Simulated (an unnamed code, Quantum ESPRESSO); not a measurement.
# CaO(001): the 4πα/A, ions held at a withheld member of a series

**Set-up.** Quantum ESPRESSO 7.5, PBE, GBRV ultrasoft. Free-standing symmetric slabs with 16 Å of vacuum in the starting cell; all atoms relax without a field to tight forces. A sawtooth field of 0.1 V/Å with dipole correction is then applied with the ions held (f1) and with the ions free (r1). Fixed occupations. The slabs take the lattice constants of the bulk relaxed by the same program. The series steps the number of layers.

```
number of layers  4πα/A, ions held (Å)
        3 layers                 6.273
        4 layers                 8.060
        5 layers                 9.841
        6 layers                11.616
        7 layers                13.400
        8 layers                15.184
```

One more run was made and is withheld. What is the 4πα/A, ions held at 9 layers?

**Fit.** The rows at 7 layers and 8 layers give a slope of (15.184 − (13.400))/(8 − (7)) = 1.784, so a straight line gives 16.968 Å. A parabola through these and the row at 6 layers gives 16.968 Å.

**The withheld run.** 16.962 Å. The line misses by +0.006 and the parabola by +0.006 Å. Both misses are under 5 % of the step from the nearer row.

**Limits.** Surface layers answer otherwise than the interior, so permittivities come from the slope against thickness; semilocal gaps overscreen; 1×1 cells forbid distortions that need a larger cell.

Measured cost of this study's runs, whether or not they are used above (PBE, CaO, 6 to 18 atoms), all on 4 MPI ranks of Arm Neoverse V1, shared host:

| program | run | k-mesh | cutoff | runs | wall time |
| --- | --- | --- | --- | --- | --- |
| Quantum ESPRESSO's pw.x | relaxation of atoms | 4×4×1 | 40 Ry | 14 | 64 s to 17 min each |
| Quantum ESPRESSO's pw.x | SCF | 4×4×1 | 40 Ry | 14 | 13 s to 2.1 min each |
| Quantum ESPRESSO's pp.x | post-processing | – | – | 21 | 0.95 to 1.1 s each |

Each time is that of one step. Some steps read the files of earlier runs, which need not all be listed here.

[Logs are printed without paths, hosts, clocks, repeated set-up lines and the standing remarks that a program may print on its own settings, such as how far it seeks lower states.]
